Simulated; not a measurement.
## Simulated STM of 1T-SiSSe, 3 layers, AA

Wanted: filled- and empty-state images of 1T-SiSSe, 3 layers, AA.

Method: plane-wave DFT, PBE-D4, built-in PAW, in the first sound run; inputs show where later runs differ.

**1. The structure**

The cell holds 9 atoms: 3 Se, 3 Si and 3 S. Its edges and angles: a = 3.405 Å, b = 3.405 Å, c = 54.771 Å, α = 90.0°, β = 90.0°, γ = 120.0°. Vacuum lies along c.

**2. Relaxing the slab**

The starting cell is a guess, so the in-plane lattice and the atoms are relaxed first, with the slab cut off from its images along the normal.

Input file input.yaml:

```yaml
crystal:
  lattice:
    - [3.405, 0.0, 0.0]
    - [-1.7025, 2.9488164999, 0.0]
    - [0.0, 0.0, 54.7709301911]
  atoms:
    - { symbol: Se, position: [0.6666666667, 0.3333333333, 0.3916311066] }
    - { symbol: Si, position: [0.0, 0.0, 0.4104223924] }
    - { symbol: S, position: [0.3333333333, 0.6666666667, 0.4267527193] }
    - { symbol: Se, position: [0.6666666667, 0.3333333333, 0.4824391937] }
    - { symbol: Si, position: [0.0, 0.0, 0.5012304795] }
    - { symbol: S, position: [0.3333333333, 0.6666666667, 0.5175608063] }
    - { symbol: Se, position: [0.6666666667, 0.3333333333, 0.5732472807] }
    - { symbol: Si, position: [0.0, 0.0, 0.5920385666] }
    - { symbol: S, position: [0.3333333333, 0.6666666667, 0.6083688934] }
  periodic: [true, true, false]
kpoints:
  mp_grid: { grid: [9, 9, 1] }
hamiltonian:
  xc: pbe
  dispersion: d4
scf:
  occupations: { method: fermi_dirac, width: 0.05 }
  convergence: { dr2_threshold: 1.0e-09 }
relax:
  f_tol: 0.015
  max_steps: 90
  cell: {}
output:
  write_potential: true
  write_density: true
  volumetric_format: npy
```

The run is started by

```sh
$ dft run input.yaml --threads 2 --pin off --max-ram 3072MiB --backend cpu --events-out ev --progress --plain --runs-dir out
```

Numbers of over 12 decimals in the logs are rounded to 6 here.

Log:

```text
Warning: relax.cell: scf.convergence.dr2_threshold = 1e-9 eV is looser than the 1.88151636773e-10 eV advised for a relaxation that steers and ends on the stress (1e-10 eV for each atom of the cell: 9, times the square of relax.cell.stress_2d_tol = 0.05 N/m over 21.9 Å (the atoms' height at the walk's start and 5 Å past either face), 2.286e-2 GPa, over a crystal's default 0.05). What an SCF threshold leaves in a stress goes as its square root, and in the free energy as the threshold itself, and one threshold admits the most on a small cell: [figures from the program's tests cut] Set scf.convergence.dr2_threshold to 1.88151636773e-10 eV or tighter. [rest of the remark cut]
Engine: dft, aarch64-unknown-linux-gnu
Pseudopotentials: kind: paw
Pseudopotential: Se, paw, valence charge 16, recommended cutoff 420 eV (normal), Se.paw
Pseudopotential: Si, paw, valence charge 4, recommended cutoff 420 eV (normal), Si.paw
Pseudopotential: S, paw, valence charge 6, recommended cutoff 420 eV (normal), S.paw
Functional definition: PBE
  parameter kappa = 0.804
  parameter beta = 0.066725
  exchange = pbe_x(kappa = kappa, mu = beta*pi^2/3)
  correlation = pbe_c(beta = beta)
Crystal: 9 atoms, lattice volume = 549.940 Å³
Basis set: ecut = 420 eV, 10767 PW (Γ), exchange–correlation on 48×48×750 points (8 copies of the dense FFT grid, shifted against one another)
Bands: 48, of which v1, the nominal top of the filled ones, is band 39 counted from 1 (38 counted from 0)
Symmetry: 6 space group operations
Space group: P3m1 (ITA 156), of the structure as read, at distance tolerance 8.2e-5 Å
k-points: 12 of 81 (time reversal used)
Non-local potential: Se, projectors of the file, l = 0: 2, l = 1: 2, l = 2: 3, l = 3: 1
Non-local potential: Si, projectors of the file, l = 0: 2, l = 1: 2, l = 2: 2
Non-local potential: S, projectors of the file, l = 0: 2, l = 1: 2, l = 2: 2
PAW form: soft (Blöchl's): semilocal exchange-correlation on the pseudo side does not see the compensation charge
PAW one-centre angular grid: Se, 590 points (default); XC on 64 Gauss nodes
PAW one-centre angular grid: Si, 110 points (default); XC on 64 Gauss nodes
PAW one-centre angular grid: S, 110 points (default); XC on 64 Gauss nodes
Initial density: superposition of atomic densities (neutral atoms: chi_scale 0, normalization atom), corrected by the library's trained network
Initial wavefunctions: pseudopotential atomic-orbital guess
Functional: x = pbe(κ = 0.804, μ = 0.219515), c = pbe(β = 0.066725)
SCF iter   1: F=—  HF=-21020.386309 eV  |F-HF|=—  |Δ(HF+E_count)|=         —  Δρ=2.52e-3  dr2=6.14e-1  ethr=1.77e-3  ⟨swp⟩=15.8  Hψ=4244  notcnv=0  defer=10
preconditioner: auto → LDOS  [insulator: Δε(μ)=0.319 eV  Ē_g=11.020 eV  σ=0.050 eV  W_gap=0.54  n_scr=34 (ndim 8)  ℏωp=11.0 eV  f_vac=0.715  D(μ)=1.79/eV (n_scr^D=12)  ε∞_Penn≈2.0  β→1.0]
SCF iter   2: F=—  HF=-21020.355685 eV  |F-HF|=—  |Δ(HF+E_count)|=   3.06e-2  Δρ=1.18e-3  dr2=9.40e-2  ethr=7.87e-4  ⟨swp⟩=4.0  Hψ=964  notcnv=0  defer=37
SCF iter   3: F=—  HF=-21020.350997 eV  |F-HF|=—  |Δ(HF+E_count)|=   4.69e-3  Δρ=8.64e-4  dr2=6.08e-2  ethr=1.21e-4  ⟨swp⟩=3.3  Hψ=1062  notcnv=0  defer=37
SCF iter   4: F=—  HF=-21020.345284 eV  |F-HF|=—  |Δ(HF+E_count)|=   5.71e-3  Δρ=3.95e-4  dr2=1.82e-2  ethr=7.80e-5  ⟨swp⟩=2.8  Hψ=856  notcnv=0  defer=36
SCF iter   5: F=—  HF=-21020.343498 eV  |F-HF|=—  |Δ(HF+E_count)|=   1.79e-3  Δρ=2.03e-4  dr2=3.57e-3  ethr=2.34e-5  ⟨swp⟩=2.3  Hψ=803  notcnv=0  defer=36
SCF iter   6: F=—  HF=-21020.343198 eV  |F-HF|=—  |Δ(HF+E_count)|=   3.01e-4  Δρ=1.06e-4  dr2=3.00e-4  ethr=4.57e-6  ⟨swp⟩=2.8  Hψ=829  notcnv=0  defer=36
SCF iter   7: F=—  HF=-21020.343180 eV  |F-HF|=—  |Δ(HF+E_count)|=   1.83e-5  Δρ=4.08e-5  dr2=3.81e-5  ethr=3.85e-7  ⟨swp⟩=3.2  Hψ=1159  notcnv=0  defer=36
SCF iter   8: F=—  HF=-21020.343190 eV  |F-HF|=—  |Δ(HF+E_count)|=   1.05e-5  Δρ=1.33e-5  dr2=2.51e-6  ethr=4.88e-8  ⟨swp⟩=3.0  Hψ=997  notcnv=0  defer=36
SCF iter   9: F=—  HF=-21020.343042 eV  |F-HF|=—  |Δ(HF+E_count)|=   1.48e-4  Δρ=4.43e-6  dr2=3.52e-7  ethr=3.22e-9  ⟨swp⟩=3.1  Hψ=1067  notcnv=0  defer=36
SCF iter  10: F=—  HF=-21020.343042 eV  |F-HF|=—  |Δ(HF+E_count)|=   1.00e-8  Δρ=1.49e-6  dr2=6.12e-8  ethr=4.52e-10  ⟨swp⟩=3.0  Hψ=994  notcnv=0  defer=36
SCF iter  11: F=—  HF=-21020.343042 eV  |F-HF|=—  |Δ(HF+E_count)|=   2.75e-9  Δρ=5.44e-7  dr2=2.10e-8  ethr=7.85e-11  ⟨swp⟩=3.0  Hψ=964  notcnv=0  defer=36
SCF iter  12: F=—  HF=-21020.343042 eV  |F-HF|=—  |Δ(HF+E_count)|=   1.57e-9  Δρ=3.64e-7  dr2=4.03e-9  ethr=2.69e-11  ⟨swp⟩=2.8  Hψ=861  notcnv=0  defer=36
SCF iter  13: F=-21020.343042 eV  HF=-21020.343042 eV  |F-HF|=5.75e-10  |Δ(HF+E_count)|=  3.89e-10  Δρ=1.62e-7  dr2=5.21e-10  ethr=1.28e-12  ⟨swp⟩=13.2  Hψ=4634  notcnv=0
SCF 1 converged in 13 iterations: F = -21020.343042 eV  dr2 = 5.21e-10
  greatest PAW one-centre occupation: 1.000 electrons in one spin orbital (limit 2), on the Se atom at site 6 (counted from 0), in its partial waves of l = 2
relax step   1: F+E_penalty+E_count = -21020.34304188 eV  Δ(F+E_penalty+E_count) = +0.000e0 eV  max|allowed force component| = 6.274e0 eV/Å  Δτ_max = 0.0000 Å  P = +52.910 N/m  Ω = 549.940 Å³  fix = [c, alpha, beta]  reactions: c +0.000 N/m  (13 SCF iters, accepted)
Crystal: 9 atoms, lattice volume = 559.092 Å³
Basis set: ecut = 420 eV, 10851 PW (Γ), exchange–correlation on 48×48×750 points (8 copies of the dense FFT grid, shifted against one another)
Initial density: handed on by an earlier stage of this run
Initial wavefunctions: those handed on with the density
iter 1 solved again at ethr=9.51e-4 eV; its pass at ethr=3.10e-3 eV (dr2=7.41e-1 eV) is discarded
SCF iter   1: F=—  HF=-21025.590954 eV  |F-HF|=—  |Δ(HF+E_count)|=         —  Δρ=8.40e-3  dr2=7.35e-1  ethr=9.51e-4  ⟨swp⟩=3.0  Hψ=3976  notcnv=0
preconditioner: auto → LDOS  [insulator: Δε(μ)=0.131 eV  Ē_g=10.526 eV  σ=0.050 eV  W_gap=0.55  n_scr=34 (ndim 8)  ℏωp=10.9 eV  f_vac=0.708  D(μ)=1.18/eV (n_scr^D=10)  ε∞_Penn≈2.1  β→1.0]
SCF iter   2: F=—  HF=-21025.719487 eV  |F-HF|=—  |Δ(HF+E_count)|=   1.29e-1  Δρ=7.44e-3  dr2=1.13e0  ethr=9.42e-4  ⟨swp⟩=5.7  Hψ=1629  notcnv=0  defer=10
SCF iter   3: F=—  HF=-21025.419402 eV  |F-HF|=—  |Δ(HF+E_count)|=   3.00e-1  Δρ=1.00e-3  dr2=1.16e-2  ethr=9.42e-4  ⟨swp⟩=4.0  Hψ=1164  notcnv=0  defer=31
SCF iter   4: F=—  HF=-21025.419329 eV  |F-HF|=—  |Δ(HF+E_count)|=   7.30e-5  Δρ=5.45e-4  dr2=7.90e-3  ethr=1.49e-5  ⟨swp⟩=3.5  Hψ=1453  notcnv=0  defer=31
[...]
relax step   5: F+E_penalty+E_count = -21027.49491668 eV  Δ(F+E_penalty+E_count) = -1.745e-1 eV  max|allowed force component| = 1.390e-1 eV/Å  Δτ_max = 0.1949 Å  P = -0.113 N/m  Ω = 546.098 Å³  energy of the carried Pulay correction = +1.403e-4 eV  fix = [c, alpha, beta]  reactions: c -0.000 N/m  (13 SCF iters, accepted)
relax step   6: F+E_penalty+E_count = -21027.60188746 eV  Δ(F+E_penalty+E_count) = -1.070e-1 eV  max|allowed force component| = 1.217e-1 eV/Å  Δτ_max = 0.1950 Å  P = -0.413 N/m  Ω = 543.250 Å³  energy of the carried Pulay correction = +2.449e-4 eV  fix = [c, alpha, beta]  reactions: c -0.000 N/m  (13 SCF iters, accepted)
relax step   7: F+E_penalty+E_count = -21027.65785693 eV  Δ(F+E_penalty+E_count) = -5.597e-2 eV  max|allowed force component| = 6.651e-2 eV/Å  Δτ_max = 0.1948 Å  P = -0.177 N/m  Ω = 540.755 Å³  energy of the carried Pulay correction = +3.371e-4 eV  fix = [c, alpha, beta]  reactions: c -0.000 N/m  (13 SCF iters, accepted)
relax step   8: F+E_penalty+E_count = -21027.67038954 eV  Δ(F+E_penalty+E_count) = -1.253e-2 eV  max|allowed force component| = 1.820e-2 eV/Å  Δτ_max = 0.1100 Å  P = +0.017 N/m  Ω = 539.671 Å³  energy of the carried Pulay correction = +3.772e-4 eV  fix = [c, alpha, beta]  reactions: c +0.000 N/m  (12 SCF iters, accepted)
relax step   9: F+E_penalty+E_count = -21027.67270202 eV  Δ(F+E_penalty+E_count) = -2.312e-3 eV  max|allowed force component| = 2.183e-2 eV/Å  Δτ_max = 0.0662 Å  P = +0.123 N/m  Ω = 538.930 Å³  energy of the carried Pulay correction = +4.047e-4 eV  fix = [c, alpha, beta]  reactions: c +0.000 N/m  (12 SCF iters, accepted)
relax step  10: F+E_penalty+E_count = -21027.67157773 eV  Δ(F+E_penalty+E_count) = +1.124e-3 eV  max|allowed force component| = 7.185e-2 eV/Å  Δτ_max = 0.0334 Å  P = -0.281 N/m  Ω = 540.592 Å³  energy of the carried Pulay correction = +3.431e-4 eV  fix = [c, alpha, beta]  (10 SCF iters, rejected (line search))
relax step  11: F+E_penalty+E_count = -21027.67284351 eV  Δ(F+E_penalty+E_count) = -1.415e-4 eV  max|allowed force component| = 1.491e-3 eV/Å  Δτ_max = 0.0106 Å  P = +0.010 N/m  Ω = 539.283 Å³  energy of the carried Pulay correction = +3.916e-4 eV  fix = [c, alpha, beta]  reactions: c +0.000 N/m  (10 SCF iters, accepted)
Initial wavefunctions: pseudopotential atomic-orbital guess (no wavefunctions were taken with the density)
iter 1 solved again at ethr=2.04e-7 eV; its pass at ethr=3.10e-3 eV (dr2=1.59e-4 eV) is discarded
SCF iter   1: F=—  HF=-21027.672840 eV  |F-HF|=—  |Δ(HF+E_count)|=         —  Δρ=5.65e-6  dr2=4.05e-8  ethr=2.04e-7  ⟨swp⟩=6.3  Hψ=6479  notcnv=0
eigensolver tolerance schedule: the retry pair's looser diagonalisation over-reported the residual by 3928.08 of it (diagonalisation noise at 0.35 of the residual, at the tolerance the schedule requests for it); recorded, not acted on — ethr = c·dr2/N_el stays at c = 1.0e-1
preconditioner: auto → LDOS  [insulator: Δε(μ)=0.372 eV  Ē_g=10.050 eV  σ=0.050 eV  W_gap=0.95  n_scr=34 (ndim 8)  ℏωp=11.1 eV  f_vac=0.667  D(μ)=0.15/eV (n_scr^D=2)  ε∞_Penn≈2.2  β→1.0]
SCF iter   2: F=—  HF=-21027.672582 eV  |F-HF|=—  |Δ(HF+E_count)|=   2.58e-4  Δρ=2.80e-6  dr2=1.75e-7  ethr=5.20e-11  ⟨swp⟩=5.6  Hψ=2020  notcnv=0
SCF iter   3: F=—  HF=-21027.672582 eV  |F-HF|=—  |Δ(HF+E_count)|=   3.88e-8  Δρ=1.85e-6  dr2=8.25e-8  ethr=5.20e-11  ⟨swp⟩=3.2  Hψ=1234  notcnv=0
SCF iter   4: F=—  HF=-21027.672582 eV  |F-HF|=—  |Δ(HF+E_count)|=   1.45e-8  Δρ=4.29e-7  dr2=3.10e-9  ethr=5.20e-11  ⟨swp⟩=2.9  Hψ=955  notcnv=0
SCF iter   5: F=-21027.672582 eV  HF=-21027.672582 eV  |F-HF|=1.60e-10  |Δ(HF+E_count)|=  4.87e-10  Δρ=1.32e-7  dr2=5.82e-10  ethr=1.28e-12  ⟨swp⟩=13.8  Hψ=5195  notcnv=0
SCF 12 converged in 5 iterations: F = -21027.672582 eV  dr2 = 5.82e-10
relax step  12: F+E_penalty+E_count = -21027.67258202 eV  Δ(F+E_penalty+E_count) = +2.615e-4 eV  max|allowed force component| = 1.525e-3 eV/Å  Δτ_max = 0.0000 Å  P = -0.002 N/m  Ω = 539.283 Å³  fix = [c, alpha, beta]  reactions: c -0.000 N/m  stress off target by 1.50e-3 N/m on what of the cell is left free  SCF on the basis re-selected at this cell (its energy is not comparable with the rows above)  (5 SCF iters)
basis re-selected at this cell: Δ(F+E_penalty+E_count) = +2.615e-4 eV, ΔP = -0.012 N/m vs the last step (what re-selecting the basis moved, of the pressure what is left beyond the Pulay correction that the steps carried, after the strain that the cell walked since its last selection, with what the two solves' SCF thresholds leave and, on support functions, any second-order correction that the steps lacked; it is no m [...]
SCF converged after 5 iterations
Free energy (F): -21027.672582 eV
Harris-Foulkes:  -21027.672582 eV  (|F-HF|=1.60e-10)
Internal energy: -21027.670689 eV  (E = F + TS)
E sigma→0 (E₀):  -21027.671636 eV
Entropy (-TS):   -0.001893 eV (-0.210 meV/atom)
Fermi energy:    -5.361284 eV
--- Per-component energies (eV) ---
  E_band       = -2139.680717
  E_kinetic    = 811.777493
  E_local      = -453669.083135  (includes V_loc(G=0)·N_el)
  E_nonlocal   = -1631.530479
  E_hartree    = 226208.660528
  E_xc         = -774.859562
  E_vxc        = -704.681572  (∫ρ·V_xc dr)
  E_paw        = -9071.480297  (= ΣΔE_a)
  E_vpaw       = 636.513395  (= ΣTr[D̂ρ^β])
  E_aug_tail   = -0.001850  (compensation charges beyond the density's cutoff)
  E_ewald      = 217102.060563
  E_disp       = -3.213950  (pairwise vdW)
  E_smearing   = -0.001893  (= −TS)
  E_closure    = -0.000000  (closes the sum)
  Σ components = -21027.672582   (vs F -21027.672582, Δ=0.00e0)
--- Forces (eV/Å), atoms counted from 1 ---
  atom   1  Se     0.00000000    -0.00000000    -0.00152516
  atom   2  Si     0.00000000    -0.00000000    -0.00042388
  atom   3  S      0.00000000     0.00000000    -0.00082861
  atom   4  Se     0.00000000    -0.00000000    -0.00005793
  atom   5  Si     0.00000000     0.00000000     0.00023119
  atom   6  S      0.00000000     0.00000000     0.00007090
  atom   7  Se     0.00000000    -0.00000000     0.00098757
  atom   8  Si     0.00000000    -0.00000000     0.00089270
  atom   9  S      0.00000000     0.00000000     0.00064959
  max |Σ_I F_I| component: 3.64e-6 eV/Å
--- 2D stress c σ (N/m, compression-positive) ---
       -0.001504       0.000000      -0.000000
        0.000000      -0.001504       0.000000
       -0.000000       0.000000      -0.000000
  P = ½ c Tr σ = -0.0015 N/m
--- Band table (eV; the first three rows and the last of 12) ---
  k-point 0: bands = [... 35 lower, -5.7821, -5.7821, -5.5839, -5.5839, -3.2050, -2.8539, -2.5782, -1.9561, ... 5 higher]
  k-point 1: bands = [... 35 lower, -6.3599, -5.9289, -5.7558, -5.5521, -2.6820, -2.4804, -2.2676, -1.6505, ... 5 higher]
  k-point 2: bands = [... 35 lower, -6.4381, -6.1506, -5.9672, -5.7552, -3.5809, -3.3522, -3.1064, -1.2074, ... 5 higher]
  k-point 11: bands = [... 35 lower, -7.3393, -7.1217, -6.9234, -6.7369, -3.9391, -3.4960, -3.0198, -0.6530, ... 5 higher]
  the weakly bound empty levels are not read free of the cell's end (no_gap_told)
--- Relaxed structure (11 steps of the walk, 10 accepted, 1 SCFs on fresh bases) ---
  F+E_penalty+E_count = -21027.67258202 eV   max|allowed force component| = 1.525e-3 eV/Å   (the final SCF, on the basis selected at the relaxed cell)
  cell:  # Å, volume = 539.2828 Å³
    - [3.371847, -2.453779231079502e-18, 0]
    - [-1.685924, 2.920106, 0]
    - [0, 0, 54.7709301911]
  atoms:
    - { symbol: Se, position: [0.666667, 0.333333, 0.367165] }
    - { symbol: Si, position: [0, 0, 0.393740] }
    - { symbol: S, position: [0.333333, 0.666667, 0.417497] }
    - { symbol: Se, position: [0.666667, 0.333333, 0.474773] }
    - { symbol: Si, position: [0, 0, 0.501322] }
    - { symbol: S, position: [0.333333, 0.666667, 0.525101] }
    - { symbol: Se, position: [0.666667, 0.333333, 0.582377] }
    - { symbol: Si, position: [0, 0, 0.608959] }
    - { symbol: S, position: [0.333333, 0.666667, 0.632758] }
```

The job ended after 4.9 min (2 threads of Arm Neoverse V2, shared host; peak memory 0.81 GiB; 9.2 min of CPU time).

Relaxation path:

```
step  energy less that of the first step (eV)  largest force component (eV/Å)  volume (Å³)
   1                                   0.0000                          6.2737       549.94
   2                                  -5.0748                          3.0778       559.09
   3                                  -6.7052                          0.8911       549.15
   4                                  -6.9774                          0.4114       546.90
   5                                  -7.1519                          0.1390       546.10
   6                                  -7.2588                          0.1217       543.25
   7                                  -7.3148                          0.0665       540.76
   8                                  -7.3273                          0.0182       539.67
   9                                  -7.3297                          0.0218       538.93
  10                                  -7.3285                          0.0719       540.59
  11                                  -7.3298                          0.0015       539.28
 12*                                  -7.3295                          0.0015       539.28
```

Relaxation steps marked * repeat the geometry before them on a plane-wave basis chosen anew for their cell, so energy and pressure can jump there. Relaxation step 10 was tried and not accepted.

Forces are held to the 6 operations that the run works with; a distortion that breaks them can't arise in this run.

```csv
cell as run,before,after,change
a (Å),3.405,3.372,-1.0 %
b (Å),3.405,3.372,-1.0 %
```

The atoms that moved most (Å, along periodic axes as changes of fractional coordinates times the final cell, across vacuum about the mean position):

| atom | dx | dy | dz | length |
| --- | --- | --- | --- | --- |
| Se1 | 0.000 | 0.000 | -1.340 | 1.340 |
| S9 | 0.000 | 0.000 | 1.336 | 1.336 |
| Si8 | 0.000 | 0.000 | 0.927 | 0.927 |
| Si2 | 0.000 | 0.000 | -0.914 | 0.914 |
| S3 | 0.000 | 0.000 | -0.507 | 0.507 |
| Se7 | 0.000 | 0.000 | 0.500 | 0.500 |
| Se4 | 0.000 | 0.000 | -0.420 | 0.420 |
| S6 | 0.000 | 0.000 | 0.413 | 0.413 |

This step gave:

- energy at zero smearing: -21027.6716 eV

The lattice constant a goes from 3.405 to 3.372 Å.

[end of part 1 of 3]

[Logs are printed without paths, hosts, clocks, repeated set-up lines and the standing remarks that a program may print on its own settings, such as how far it seeks lower states.]

[Hosts, paths, dates, database ids (printed as entryN), source tags and the programs' standing remarks are cut or masked in the printed files.]
